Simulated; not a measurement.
**Relaxing random alloy of the zinc-blende GaP-GaAs line, x = 0.5 (64 atoms)**

Aim: bring random alloy of the zinc-blende GaP-GaAs line, x = 0.5 (64 atoms) to a nearby minimum of the energy and see what moves.

Calculated with an electronic-structure code; Kohn-Sham DFT, PBE, PAW (set soft_2), plane waves.

**1. Starting point**

The cell holds 64 atoms: 32 Ga, 16 As and 16 P. Cell: a = 11.260 Å, b = 11.260 Å, c = 11.260 Å, α = 90.0°, β = 90.0°, γ = 90.0°. It derives from GaP (zinc-blende GaP-GaAs) and GaAs, repeated 2×2×2. Zinc-blende GaP-GaAs: 64 atoms, 16 of 32 P sites given to As at random, cell and internal coordinates interpolated linearly between the end members (Vegard's rule); not relaxed, displaced by a Gaussian of 0.02 Å. Lattice constants are starting values near those of PBE.

Limits known from the start: The host structure and its lattice constant were typed by rule, without a check against the phase diagram. Only the Γ point is sampled in the main run, in a cell whose shortest periodic width is 11 Å.

**2. Single point at the start**

A single point comes first, to see the forces before anything moves.

File input.yaml:

```yaml
crystal:
  lattice:
    - [11.26, 0.0, 0.0]
    - [0.0, 11.26, 0.0]
    - [0.0, 0.0, 11.26]
  atoms:
    - { symbol: Ga, position: [0.00289, 0.99891, 0.99906] }
    - { symbol: As, position: [0.12309, 0.12654, 0.12091] }
    - { symbol: Ga, position: [0.0031, 0.24865, 0.25057] }
    - { symbol: P, position: [0.12456, 0.3776, 0.37134] }
    - { symbol: Ga, position: [0.24943, 0.99932, 0.25201] }
    - { symbol: P, position: [0.37305, 0.12469, 0.37344] }
    - { symbol: Ga, position: [0.25007, 0.25104, 0.99805] }
    - { symbol: P, position: [0.37703, 0.3766, 0.12589] }
    - { symbol: Ga, position: [0.0016, 0.99879, 0.49978] }
    - { symbol: As, position: [0.12334, 0.12452, 0.62594] }
    - { symbol: Ga, position: [0.99877, 0.2493, 0.74878] }
    - { symbol: P, position: [0.1235, 0.37381, 0.87498] }
    - { symbol: Ga, position: [0.24802, 0.00042, 0.75295] }
    - { symbol: P, position: [0.37632, 0.12466, 0.87342] }
    - { symbol: Ga, position: [0.24867, 0.25301, 0.50009] }
    - { symbol: P, position: [0.37387, 0.37534, 0.62873] }
    - { symbol: Ga, position: [0.00021, 0.5011, 0.00053] }
    - { symbol: P, position: [0.12437, 0.62297, 0.12438] }
    - { symbol: Ga, position: [0.99963, 0.75104, 0.25149] }
    - { symbol: P, position: [0.12665, 0.87551, 0.37657] }
    - { symbol: Ga, position: [0.24866, 0.50223, 0.25091] }
    - { symbol: As, position: [0.37447, 0.62587, 0.37487] }
    - { symbol: Ga, position: [0.25201, 0.7527, 0.00388] }
    - { symbol: As, position: [0.37252, 0.87243, 0.1241] }
    - { symbol: Ga, position: [0.00028, 0.50156, 0.50056] }
    - { symbol: P, position: [0.12141, 0.62446, 0.62647] }
    - { symbol: Ga, position: [0.00041, 0.75135, 0.74961] }
    - { symbol: As, position: [0.12464, 0.87533, 0.87573] }
    - { symbol: Ga, position: [0.25035, 0.50021, 0.74881] }
    - { symbol: P, position: [0.37567, 0.62522, 0.87701] }
    - { symbol: Ga, position: [0.25213, 0.75033, 0.49933] }
    - { symbol: P, position: [0.37387, 0.87575, 0.62514] }
    - { symbol: Ga, position: [0.49939, 8.0e-05, 0.9989] }
    - { symbol: P, position: [0.62624, 0.12421, 0.12717] }
    - { symbol: Ga, position: [0.50072, 0.25105, 0.24806] }
    - { symbol: As, position: [0.6253, 0.37632, 0.37331] }
    - { symbol: Ga, position: [0.74953, 6.0e-05, 0.24756] }
    - { symbol: As, position: [0.87556, 0.1265, 0.37347] }
    - { symbol: Ga, position: [0.75062, 0.24767, 0.99993] }
    - { symbol: As, position: [0.87213, 0.37699, 0.12573] }
    - { symbol: Ga, position: [0.49996, 0.99862, 0.50226] }
    - { symbol: P, position: [0.62849, 0.1217, 0.6272] }
    - { symbol: Ga, position: [0.50289, 0.2506, 0.74787] }
    - { symbol: As, position: [0.62653, 0.37468, 0.87393] }
    - { symbol: Ga, position: [0.74782, 0.00098, 0.75141] }
    - { symbol: As, position: [0.87389, 0.12592, 0.87297] }
    - { symbol: Ga, position: [0.75142, 0.25008, 0.49967] }
    - { symbol: P, position: [0.87482, 0.37654, 0.62633] }
    - { symbol: Ga, position: [0.50094, 0.50024, 0.00014] }
    - { symbol: As, position: [0.6261, 0.62541, 0.12621] }
    - { symbol: Ga, position: [0.49945, 0.74568, 0.25185] }
    - { symbol: As, position: [0.62888, 0.87578, 0.37482] }
    - { symbol: Ga, position: [0.74976, 0.49979, 0.25003] }
    - { symbol: P, position: [0.87301, 0.62408, 0.37323] }
    - { symbol: Ga, position: [0.75044, 0.74947, 0.00088] }
    - { symbol: As, position: [0.87469, 0.87675, 0.12538] }
    - { symbol: Ga, position: [0.50389, 0.49663, 0.49885] }
    - { symbol: As, position: [0.6266, 0.62949, 0.62456] }
    - { symbol: Ga, position: [0.50008, 0.7496, 0.75236] }
    - { symbol: As, position: [0.62449, 0.87621, 0.87443] }
    - { symbol: Ga, position: [0.74774, 0.50056, 0.75089] }
    - { symbol: P, position: [0.8773, 0.6248, 0.8739] }
    - { symbol: Ga, position: [0.751, 0.75043, 0.5005] }
    - { symbol: As, position: [0.87487, 0.87706, 0.62566] }
kpoints:
  mp_grid: { grid: [1, 1, 1] }
hamiltonian:
  xc: pbe
scf:
  occupations: { method: fermi_dirac, width: 0.025 }
output:
  forces: true
```

Launch:

```console
dft run input.yaml --threads 4 --pin off --max-ram 8192MiB --backend cpu --events-out ev --progress --plain --runs-dir out
```

Numbers of over 12 decimals in the logs are rounded to 6 here.

What it wrote:

```text
Engine: dft, x86_64-unknown-linux-gnu
Pseudopotentials: kind: paw
Pseudopotential: Ga, paw, valence charge 13, recommended cutoff 420 eV (normal), Ga.paw
Pseudopotential: As, paw, valence charge 15, recommended cutoff 420 eV (normal), As.paw
Pseudopotential: P, paw, valence charge 5, recommended cutoff 420 eV (normal), P.paw
[... 5 lines on functional and potentials left out ...]
Crystal: 64 atoms, lattice volume = 1427.628 Å³
Basis set: ecut = 420 eV, 28017 PW (Γ), exchange–correlation on 160×160×160 points (8 copies of the dense FFT grid, shifted against one another)
Bands: 432, of which v1, the nominal top of the filled ones, is band 368 counted from 1 (367 counted from 0)
Symmetry: 1 space group operations
Space group: P1 (ITA 1), of the structure as read, at distance tolerance 1.1e-4 Å
k-points: 1
[... 7 lines on functional and potentials left out ...]
Initial density: superposition of atomic densities (neutral atoms: chi_scale 0, normalization atom), corrected by the library's trained network
Initial wavefunctions: pseudopotential atomic-orbital guess
Functional: x = pbe(κ = 0.804, μ = 0.219515), c = pbe(β = 0.066725)
SCF iter   1: F=—  HF=-210863.728742 eV  |F-HF|=—  |Δ(HF+E_count)|=         —  Δρ=1.84e-3  dr2=3.32e-2  ethr=1.77e-3  ⟨swp⟩=7.0  Hψ=1584  notcnv=0  defer=12
preconditioner: auto → Resta (q_TF=auto, 2.443 Å⁻¹)  ε∞=3.9  [insulator: Δε(μ)=0.787 eV  Ē_g=13.783 eV  σ=0.025 eV  W_gap=1.00  n_scr=364 (ndim 8)  ℏωp=23.6 eV  f_vac=0.053  D(μ)=0.00/eV (n_scr^D=0)  ε∞_Penn≈3.9]
SCF iter   2: F=—  HF=-210863.677904 eV  |F-HF|=—  |Δ(HF+E_count)|=   5.08e-2  Δρ=7.27e-4  dr2=7.79e-3  ethr=4.52e-6  ⟨swp⟩=3.0  Hψ=924  notcnv=0  defer=51
SCF iter   3: F=—  HF=-210863.678658 eV  |F-HF|=—  |Δ(HF+E_count)|=   7.54e-4  Δρ=4.91e-4  dr2=1.79e-3  ethr=1.06e-6  ⟨swp⟩=2.0  Hψ=741  notcnv=0  defer=45
automatic band count: iteration 3 solves 426 bands in place of 432: the levels show a gap, and the empty bands left out lie too high to hold charge; the band table lists the bands solved (type scf.n_extra_bands for more)
SCF iter   4: F=—  HF=-210863.677332 eV  |F-HF|=—  |Δ(HF+E_count)|=   1.33e-3  Δρ=1.52e-4  dr2=2.54e-4  ethr=2.44e-7  ⟨swp⟩=2.0  Hψ=661  notcnv=0  defer=45
SCF iter   5: F=—  HF=-210863.677379 eV  |F-HF|=—  |Δ(HF+E_count)|=   4.64e-5  Δρ=3.94e-5  dr2=2.23e-5  ethr=3.45e-8  ⟨swp⟩=2.0  Hψ=741  notcnv=0  defer=45
SCF iter   6: F=—  HF=-210863.676539 eV  |F-HF|=—  |Δ(HF+E_count)|=   8.39e-4  Δρ=2.74e-5  dr2=7.09e-6  ethr=3.03e-9  ⟨swp⟩=3.0  Hψ=744  notcnv=0  defer=45
SCF iter   7: F=—  HF=-210863.676542 eV  |F-HF|=—  |Δ(HF+E_count)|=   2.26e-6  Δρ=7.54e-6  dr2=7.39e-7  ethr=9.63e-10  ⟨swp⟩=2.0  Hψ=665  notcnv=0  defer=45
SCF iter   8: F=—  HF=-210863.676543 eV  |F-HF|=—  |Δ(HF+E_count)|=   1.17e-6  Δρ=2.14e-6  dr2=1.30e-7  ethr=1.00e-10  ⟨swp⟩=2.0  Hψ=746  notcnv=0  defer=45
SCF iter   9: F=-210863.676543 eV  HF=-210863.676543 eV  |F-HF|=1.07e-8  |Δ(HF+E_count)|=   1.53e-8  Δρ=8.84e-7  dr2=9.28e-9  ethr=1.36e-11  ⟨swp⟩=4.0  Hψ=1449  notcnv=0
SCF 1 converged in 9 iterations: F = -210863.676543 eV  dr2 = 9.28e-9
  greatest PAW one-centre occupation: 0.999 electrons in one spin orbital (limit 2), on the As atom at site 27 (counted from 0), in its partial waves of l = 2
SCF converged after 9 iterations
Free energy (F): -210863.676543 eV
Harris-Foulkes:  -210863.676543 eV  (|F-HF|=1.07e-8)
Internal energy: -210863.676543 eV  (E = F + TS)
E sigma→0 (E₀):  -210863.676543 eV
Entropy (-TS):   -0.000000 eV (-0.000 meV/atom)
Fermi energy:    7.614408 eV
--- Per-component energies (eV) ---
  E_band       = -6281.429505
  E_kinetic    = 6468.062439
  E_local      = -105747.148178  (includes V_loc(G=0)·N_el)
  E_nonlocal   = 3421.199393
  E_hartree    = 51639.863187
  E_xc         = -4446.107724
  E_vxc        = -4076.485436  (∫ρ·V_xc dr)
  E_paw        = -102150.251376  (= ΣΔE_a)
  E_vpaw       = -9626.774095  (= ΣTr[D̂ρ^β])
  E_aug_tail   = -0.002730  (compensation charges beyond the density's cutoff)
  E_ewald      = -60049.291553
  E_smearing   = -0.000000  (= −TS)
  E_closure    = 0.000000  (closes the sum)
  Σ components = -210863.676543   (vs F -210863.676543, Δ=0.00e0)
--- Forces (eV/Å), atoms counted from 1 ---
  atom   1  Ga    -0.55314067     0.18788868    -0.07389544
  atom   2  As     0.49615296    -0.17700019     0.42967225
  atom   3  Ga    -0.04913115     0.67322283     0.05809342
  atom   4  P      0.06866433    -0.09886566     0.43635765
  atom   5  Ga    -0.12649141     0.15438163     0.24926171
  atom   6  P      0.27183047     0.18115230     0.26351419
  atom   7  Ga     0.51721838     0.37596951    -0.28522927
  atom   8  P     -0.28888176    -0.05984833    -0.15845193
  atom   9  Ga     0.11408784    -0.16391070    -0.39802141
  atom  10  As     0.28336645     0.14290137    -0.17504586
  atom  11  Ga    -0.01202545     0.85731737     0.04864980
  atom  12  P      0.12795117     0.20526665    -0.11321285
  atom  13  Ga     0.85940968     0.06219095    -0.25911599
  atom  14  P     -0.00276946     0.18715971     0.06650712
[...]
atom  63  Ga     0.57869034    -0.20943489    -0.46661176
  atom  64  As     0.00370005    -0.13617551    -0.02226520
  max |Σ_I F_I| component: 1.12e-6 eV/Å
```

The job ended after 15 s (4 threads of Intel Xeon Platinum 8488C (Sapphire Rapids), shared host; peak memory 2.1 GiB; 54 s of CPU time).

Reading the cycles: dr2 is the Hartree energy of the density residual (eV), the measure of convergence; HF is the Harris–Foulkes estimate of the energy, which meets the free energy F at convergence.

Numbers from this run:

- free energy: -210863.6765 eV
- free energy per atom: -3294.7449 eV/atom
- SCF cycles: 9
- r.m.s. force component: 0.3445 eV/Å
- longest force: 1.418 eV/Å
- Fermi energy: 7.614 eV

The r.m.s. force component of 0.34 eV/Å sets the starting point.

Length of the force by element:

```csv
element,coordination,atoms,mean length of the force (eV/Å),spread,least,most
As,all,16,0.456,0.203,0.138,1.02
Ga,all,32,0.677,0.223,0.288,1.42
P,all,16,0.366,0.158,0.156,0.736
```

**3. Cell and atoms relaxed**

The cell is relaxed with the atoms, since the starting lattice needn't suit this functional.

Edit input.yaml of step 2 so:

```diff
@@ -15 +15,5 @@
   forces: true
+relax:
+  f_tol: 0.04
+  max_steps: 150
+  cell: {}
```

What it wrote:

```text
[...]
Crystal: 64 atoms, lattice volume = 1427.628 Å³
Basis set: ecut = 420 eV, 28017 PW (Γ), exchange–correlation on 160×160×160 points (8 copies of the dense FFT grid, shifted against one another)
Bands: 442, of which v1, the nominal top of the filled ones, is band 368 counted from 1 (367 counted from 0)
Symmetry: 1 space group operations
[...]
k-points: 1
[...]
SCF iter   1: F=—  HF=-210863.727519 eV  |F-HF|=—  |Δ(HF+E_count)|=         —  Δρ=1.83e-3  dr2=3.34e-2  ethr=1.77e-3  ⟨swp⟩=7.0  Hψ=1793  notcnv=0  defer=12
[...]
SCF iter   9: F=-210863.676543 eV  HF=-210863.676543 eV  |F-HF|=2.68e-9  |Δ(HF+E_count)|=   5.82e-9  Δρ=1.07e-6  dr2=1.21e-8  ethr=1.36e-11  ⟨swp⟩=5.0  Hψ=1471  notcnv=0
SCF 1 converged in 9 iterations: F = -210863.676543 eV  dr2 = 1.21e-8
[...]
relax step   1: F+E_penalty+E_count = -210863.67654292 eV  Δ(F+E_penalty+E_count) = +0.000e0 eV  max|allowed force component| = 1.213e0 eV/Å  Δτ_max = 0.0000 Å  P = +0.199 GPa  Ω = 1427.628 Å³  (9 SCF iters, dr2 threshold 1.00e-7 eV, accepted)
[...]
relax step   2: F+E_penalty+E_count = -210864.68880109 eV  Δ(F+E_penalty+E_count) = -1.012e0 eV  max|allowed force component| = 2.174e-1 eV/Å  Δτ_max = 0.1110 Å  P = -0.071 GPa  Ω = 1428.384 Å³  energy of the carried Pulay correction = -1.559e-4 eV  (7 SCF iters, dr2 threshold 6.40e-6 eV, accepted)
[...]
relax step   3: F+E_penalty+E_count = -210864.73955457 eV  Δ(F+E_penalty+E_count) = -5.075e-2 eV  max|allowed force component| = 3.790e-2 eV/Å  Δτ_max = 0.0413 Å  P = +0.011 GPa  Ω = 1426.648 Å³  energy of the carried Pulay correction = +2.025e-4 eV  (6 SCF iters, dr2 threshold 2.95e-6 eV, accepted)
[...]
relax step   4: F+E_penalty+E_count = -210864.74178663 eV  Δ(F+E_penalty+E_count) = -2.232e-3 eV  max|allowed force component| = 3.881e-3 eV/Å  Δτ_max = 0.0075 Å  P = +0.002 GPa  Ω = 1426.847 Å³  energy of the carried Pulay correction = +1.614e-4 eV  (7 SCF iters, dr2 threshold 2.61e-8 eV, accepted)
[...]
relax step   5: F+E_penalty+E_count = -210864.73970306 eV  Δ(F+E_penalty+E_count) = +2.084e-3 eV  max|allowed force component| = 3.883e-3 eV/Å  Δτ_max = 0.0000 Å  P = +0.004 GPa  Ω = 1426.847 Å³  stress off target by 6.91e-3 GPa  SCF on the basis re-selected at this cell (its energy is not comparable with the rows above)  (5 SCF iters)
basis re-selected at this cell: Δ(F+E_penalty+E_count) = +2.084e-3 eV, ΔP = +0.003 GPa vs the last step (what re-selecting the basis moved, of the pressure what is left beyond the Pulay correction that the steps carried, after the strain that the cell walked since its last selection, [...]
SCF converged after 5 iterations
Free energy (F): -210864.739703 eV
[...]
Internal energy: -210864.739703 eV  (E = F + TS)
E sigma→0 (E₀):  -210864.739703 eV
Entropy (-TS):   -0.000000 eV (-0.000 meV/atom)
Fermi energy:    7.624260 eV
[...]
--- Forces (eV/Å), atoms counted from 1 ---
  atom   1  Ga     0.00148966    -0.00160762    -0.00081615
  atom   2  As    -0.00049518     0.00188160     0.00003562
  atom   3  Ga    -0.00160673     0.00141929    -0.00004651
  atom   4  P      0.00111291     0.00101276    -0.00013406
  atom   5  Ga     0.00125281    -0.00027352     0.00112486
  atom   6  P     -0.00215211     0.00174230    -0.00076784
  atom   7  Ga    -0.00077630    -0.00249974     0.00090607
  atom   8  P     -0.00025677    -0.00187817    -0.00016410
  atom   9  Ga    -0.00131133    -0.00191820     0.00091550
  atom  10  As     0.00154230    -0.00157221     0.00091422
  atom  11  Ga    -0.00039121     0.00023004     0.00230112
  atom  12  P      0.00117979     0.00036862     0.00012075
  atom  13  Ga    -0.00141821     0.00030348     0.00171051
  atom  14  P     -0.00283544     0.00136806    -0.00225440
[...]
atom  63  Ga    -0.00031357     0.00137852    -0.00141657
  atom  64  As     0.00089607     0.00019465    -0.00178509
  max |Σ_I F_I| component: 1.13e-6 eV/Å
--- Stress (GPa, compression-positive) ---
        0.003217       0.001705       0.000107
        0.001705       0.005986       0.000569
        0.000107       0.000569       0.004041
  P = ⅓ Tr σ = 0.0044 GPa (0.044 kbar)
--- Relaxed structure (4 steps of the walk, 4 accepted, 1 SCFs on fresh bases) ---
  F+E_penalty+E_count = -210864.73970306 eV   max|allowed force component| = 3.883e-3 eV/Å   (the final SCF, on the basis selected at the relaxed cell)
  cell:  # Å, volume = 1426.8470 Å³
    - [11.258966, -0.000102632, -2.296254933103689e-5]
    - [-0.000102632, 11.258943, 2.3509122218105114e-5]
    - [-2.296254933103689e-5, 2.3509122218105114e-5, 11.255927]
  atoms:
    - { symbol: Ga, position: [0.00149149, 1.000121, 0.999775] }
    - { symbol: As, position: [0.128347, 0.127272, 0.126016] }
    - { symbol: Ga, position: [0.00429599, 0.254617, 0.254047] }
    - { symbol: P, position: [0.126630, 0.377338, 0.376235] }
[...]
- { symbol: As, position: [0.876261, 0.873282, 0.624468] }
```

It took 77 s on 4 threads; peak memory 2.2 GiB.

Relaxation path:

```csv
step,energy less that of the first step (eV),largest force component (eV/Å),pressure (GPa),volume (Å³)
1,0.0000,1.2132,0.20,1427.63
2,-1.0123,0.2174,-0.07,1428.38
3,-1.0630,0.0379,0.01,1426.65
4,-1.0652,0.0039,0.00,1426.85
5*,-1.0632,0.0039,0.00,1426.85
```

Relaxation steps marked * repeat the geometry before them on a plane-wave basis chosen anew for their cell, so energy and pressure can jump there.

```csv
cell as run,before,after,change
a (Å),11.260,11.259,-0.0 %
b (Å),11.260,11.259,-0.0 %
c (Å),11.260,11.256,-0.0 %
volume (Å³/atom),22.31,22.29,-0.1 %
```

The atoms that moved most (Å, as changes of fractional coordinates times the final cell):

```csv
atom,dx,dy,dz,length
Ga23,-0.024,-0.105,-0.033,0.113
Ga57,-0.090,-0.005,0.058,0.107
Ga11,0.033,0.094,0.013,0.100
Ga61,0.097,-0.009,-0.001,0.098
P42,-0.075,0.056,-0.026,0.097
Ga13,0.092,0.006,-0.025,0.095
Ga27,0.010,-0.091,-0.004,0.092
Ga47,-0.015,0.005,0.087,0.088
```

The relaxation changed the energy by -16.6 meV/atom, and atoms moved by 0.065 Å r.m.s., 0.11 Å at most.

**4. Structure statistics after relaxation**

Bonds before and after, by the cutoffs listed below:

```csv
pair,bonds before,bonds after,mean before (Å),mean after (Å),spread before (Å),spread after (Å)
Ga-As,64,64,2.438,2.472,0.029,0.008
Ga-P,64,64,2.439,2.404,0.025,0.009
```

Density 4.57 g/cm³, 22.29 Å³ an atom.

Pair distribution functions g(r), in bins of 0.2 Å:

```csv
r (Å),total,Ga-Ga,Ga-As,Ga-P,As-As,As-P,P-P
2.30,1.23,0.00,0.00,4.92,0.00,0.00,0.00
2.50,4.74,0.00,11.60,7.35,0.00,0.00,0.00
2.70,0.00,0.00,0.00,0.00,0.00,0.00,0.00
2.90,0.00,0.00,0.00,0.00,0.00,0.00,0.00
3.10,0.00,0.00,0.00,0.00,0.00,0.00,0.00
3.30,0.00,0.00,0.00,0.00,0.00,0.00,0.00
3.50,0.00,0.00,0.00,0.00,0.00,0.00,0.00
3.70,0.00,0.00,0.00,0.00,0.00,0.00,0.00
3.90,4.51,8.15,0.00,0.00,6.45,9.70,13.65
4.10,2.21,5.29,0.00,0.00,7.10,3.42,0.27
4.30,0.00,0.00,0.00,0.00,0.00,0.00,0.00
4.50,0.53,0.00,1.00,1.11,0.00,0.00,0.00
4.70,4.36,0.00,8.77,8.66,0.00,0.00,0.00
4.90,0.00,0.00,0.00,0.00,0.00,0.00,0.00
5.10,0.00,0.00,0.00,0.00,0.00,0.00,0.00
5.30,0.00,0.00,0.00,0.00,0.00,0.00,0.00
5.50,0.47,1.22,0.00,0.00,0.43,0.79,0.57
5.70,1.21,2.13,0.00,0.00,2.65,2.85,2.50
5.90,0.00,0.00,0.00,0.00,0.00,0.00,0.00
6.10,2.46,0.00,4.75,5.11,0.00,0.00,0.00
6.30,0.36,0.00,0.89,0.57,0.00,0.00,0.00
6.50,0.00,0.00,0.00,0.00,0.00,0.00,0.00
6.70,0.16,0.66,0.00,0.00,0.00,0.00,0.00
6.90,4.23,7.97,0.00,0.00,8.59,9.32,8.57
7.10,0.10,0.34,0.00,0.04,0.00,0.00,0.00
7.30,2.55,0.00,5.25,4.96,0.00,0.00,0.00
7.50,0.09,0.00,0.06,0.30,0.00,0.00,0.00
7.70,0.00,0.00,0.00,0.00,0.00,0.00,0.00
```

Bonds by pair of elements; cutoffs follow the first minimum of g(r), held within bounds set by covalent radii, and pairs that aren't listed don't count as bonded:

```csv
pair A-B,cutoff (Å),bonds,mean length (Å),spread (Å),shortest (Å),B about A,A about B
Ga-As,2.88,64,2.47,0.008,2.45,2,4
Ga-P,2.83,64,2.40,0.009,2.39,2,4
```

How many atoms have how many bonded neighbours:

```csv
element,mean,4
As,4,16
Ga,4,32
P,4,16
```

Bond angles, per cent of each kind in bins of 5°:

```csv
angle (°),Ga-As-Ga,Ga-P-Ga,As-Ga-P,As-Ga-As,P-Ga-P
105–110,71.9,64.6,61.7,95.9,26.5
110–115,28.1,35.4,38.3,4.1,73.5
```

Bond angles (no mean is given where the spread exceeds 20°):

```csv
angle,count,mean (°),spread (°)
Ga-As-Ga,96,110,1.2
Ga-P-Ga,96,110,1.1
As-Ga-P,94,110,1.3
As-Ga-As,49,108,1
P-Ga-P,49,110,0.9
```

Rings of the network by King's shortest-path rule, up to 12 atoms, one path for each pair of neighbours; H, halogens, alkali and alkaline-earth atoms are left out, and the last column divides by all other atoms, bonded or not:

```csv
ring size (atoms),rings,per network atom
6,128,2
```

First main peaks of g(r), for some of the pairs, lie near 3.98 Å (Ga-Ga), 2.48 Å (Ga-As), 2.40 Å (Ga-P), 4.00 Å (As-As), 3.98 Å (As-P) and 3.95 Å (P-P). By these cutoffs all As atoms have 4, all Ga atoms have 4 and all P atoms have 4 bonded neighbours. The Ga-As-Ga angle averages 110° with a spread of 1.2°. All rings counted have 6 atoms.

(Part 1 of 3 ends here.)

[Logs are printed without paths, hosts, clocks, repeated set-up lines and the standing remarks that a program may print on its own settings, such as how far it seeks lower states.]

[Hosts, paths, dates, database ids (printed as entryN), source tags and the programs' standing remarks are cut or masked in the printed files.]
